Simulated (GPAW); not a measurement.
# Shot noise of furandithiol between two iridium chains: Fano factor and noise power

The computed conductance of this model contact is a single number. It does not tell me whether the current uses one good path through the molecule or several poor ones. Noise separates the two cases, and anyone planning such a measurement needs to know how large it is. I want to see how far the conductance alone confines the noise, and then work it out from the eigenchannels.

| quantity | symbol | value | unit | origin |
| --- | --- | --- | --- | --- |
| conductance in units of G₀ = 2e²/h | g | 0.6503 | – | computed [1] |
| open channels of the lead per spin | N | 6 | – | computed [1] |
| eigenchannel transmission 1 | τ_1 | 0.640 | – | computed [1] |
| eigenchannel transmission 2 | τ_2 | 0.00975 | – | computed [1] |
| bias | V | 5 | mV | chosen condition |
| temperature | Θ | 4.2 | K | chosen condition |
| level of the transmission function | level | PBE, dzp atomic-orbital basis | – | computed [1] |

[1] Computed: GPAW 26.7.0, PAW setups; Landauer transmission from Green's functions with principal layers (ASE), zero bias.

Constants: G_0 = 7.7481×10⁻⁵ S; k_B = 8.6173×10⁻⁵ eV/K; k_B = 1.3806×10⁻²³ J/K.

The transmissions come from a Landauer calculation at the PBE level with coherent, elastic transport. The bias and the temperature are my choice.

## From electron counting to the Fano factor

At zero temperature the lead feeds each channel eV/h electrons per second and spin. The exclusion principle makes this stream noiseless, so the only randomness is whether an electron gets through, with probability τ. The count is binomial, with variance proportional to τ(1 − τ). For the one-sided noise power at low frequency, with both spins alike,

S = 2e (2e²/h) V Σ τₙ(1 − τₙ)

The current is I = G₀gV with g = Στₙ, so

F = S/2eI = Σ τₙ(1 − τₙ) / Σ τₙ = 1 − Σ τₙ²/g

I have held τₙ constant over the bias window. At 5 mV that is reasonable unless a band edge of the chain, whose bands are narrow, happens to lie at the Fermi level.

## What the conductance alone allows

At fixed g, F is least when Στₙ² is greatest. Moving transmission from a weaker channel to a stronger one always raises that sum, so the extreme case has channels opening one after another. Only the last, with the fractional part x of g, makes noise:

x = 0.6503 − 0 = 0.650

F_min = x(1 − x)/g = 0.650 × (1 − 0.650)/0.6503 = 0.350

The other extreme shares g evenly among the N = 6 channels of the lead:

F_max = 1 − g/N = 1 − 0.6503/6 = 0.892

The upper bound belongs to the chain more than to the molecule. Bulk electrodes offer many more channels, and the bound then moves towards 1.

The lower bound rests on spin degeneracy. Moments may form in this system, and the run did not allow them. Counted by spin, g amounts to about 1.3 open channels. One fully open and one at 0.3 would give F ≈ 0.3 × 0.7/1.3, or about 0.2. For elastic transport at this conductance, a measured F clearly below F_min would therefore point to spin-split channels.

## The eigenchannels

Two transmissions carry practically all of g:

Στ = 0.640 + 0.00975 = 0.6498

Στ(1 − τ) = 0.640 × (1 − 0.640) + 0.00975 × (1 − 0.00975) = 0.2304 + 0.009655 = 0.240

F = 0.240/0.6498 = 0.369

## Noise power at 4.2 K

At finite temperature both leads have partly filled states. Each channel then contributes the energy integral of

τ[f_L(1 − f_L) + f_R(1 − f_R)] + τ(1 − τ)(f_L − f_R)²

where f_L and f_R are the Fermi functions of the leads. With constant τ the integrals are elementary, and the sum over channels gives

S = S₀[1 − F + F u coth u], S₀ = 4k_BΘG₀g, u = eV/2k_BΘ

At V = 0, u coth u → 1 and the Johnson–Nyquist noise S₀ remains. For large u the shot noise 2eIF returns. The numbers are

I = 7.7481×10⁻⁵ S × 0.6503 × 5×10⁻³ V × 10⁶ µA/A = 0.252 µA

u = 5×10⁻³ eV / (2 × 8.6173×10⁻⁵ eV/K × 4.2 K) = 6.91

S₀ = 4 × 1.3806×10⁻²³ J/K × 4.2 K × 7.7481×10⁻⁵ S × 0.6503 = 1.17×10⁻²⁶ A²/Hz

With coth(6.91) = 1.000, the product F u coth u is 2.550, and

S = 1.17×10⁻²⁶ A²/Hz × (1 − 0.369 + 2.550) = 3.72×10⁻²⁶ A²/Hz

This is about three times the equilibrium noise, so at this bias the shot noise dominates.

| step | symbol | value | unit |
| --- | --- | --- | --- |
| fractional part of g | x | 0.650 | – |
| least Fano factor for spin-degenerate channels | F_min | 0.350 | – |
| greatest Fano factor for the lead's channels | F_max | 0.892 | – |
| sum of the transmissions | Στ | 0.6498 | – |
| sum of τ(1 − τ) | Στ(1-τ) | 0.240 | – |
| Fano factor from the eigenchannels | F | 0.369 | – |
| current | I | 0.252 | µA |
| bias over twice the thermal energy | u | 6.91 | – |
| thermal noise | S_0 | 1.17×10⁻²⁶ | A²/Hz |
| total noise power | S | 3.72×10⁻²⁶ | A²/Hz |

## Against the eigenvalues of the full calculation

| quantity | model | reference value | unit | model less reference |
| --- | --- | --- | --- | --- |
| least Fano factor from g alone, for spin-degenerate channels, against the eigenchannel value | 0.350 | 0.370 (a) | – | −0.020 |
| greatest Fano factor from g and N alone, against the eigenchannel value | 0.892 | 0.370 (a) | – | +0.522 |

(a) Full calculation, as in [1].

The reference uses the eigenvalues of t†t at the Fermi level, from the same calculation. The two bounds must therefore enclose it by construction; the comparison shows only where in the range the contact lies. My two-channel value of 0.369 agrees with its 0.370 within rounding. That checks the arithmetic, but not the transmissions themselves. The remaining channels matter little, since the two transmissions already add up to nearly all of g.

The lower bound falls short by 0.020, and the second channel explains this. Putting τ₁ = g − τ₂ into the formula for F gives

F = 1 − g + 2τ₂(1 − τ₂/g) ≈ F_min + 2τ₂

With τ₂ ≈ 0.01 the excess is about 0.02, which is the whole gap.

The real doubt lies in τ₁. PBE tends to place the frontier resonances of a molecule too close to the Fermi level. If this contact conducts through the flank of such a resonance, the true g is lower and F higher. Errors of a factor of ten in conductance are not unusual for molecular contacts at this level. A tenfold smaller τ₁ would push F above 0.9 and cut S to roughly a quarter. Vibrations are left out as well. The stiff modes of the ring lie far above 5 meV, but slow motions of the molecule against the chains may not, and they would alter the noise once the bias reaches their threshold.

## What the near-hit says of furandithiol

From the conductance and the number of lead channels, with spin degeneracy assumed, F could lie anywhere between 0.350 and 0.892. The eigenchannels put it almost at the bottom of that range, because essentially one eigenchannel, of the six that the iridium chain would allow, carries the current. I would guess that this one runs through the π system of the ring and the sulfur atoms, though the eigenvalues alone cannot show it. The single dominant path is a sturdier result than the value of F, which follows every error in τ₁.

Measured cost of this study's runs, whether or not they are used above (GPAW, PBE, LCAO, H2Ir16C4S2O, 25 atoms, k-mesh 1×1×2, basis dzp), all on 1 thread of Arm Neoverse V1, shared host:

| run | transverse mesh | wall time |
| --- | --- | --- |
| relaxation | – | 2.2 h |
| transmission | 1×1 | 8.8 min |
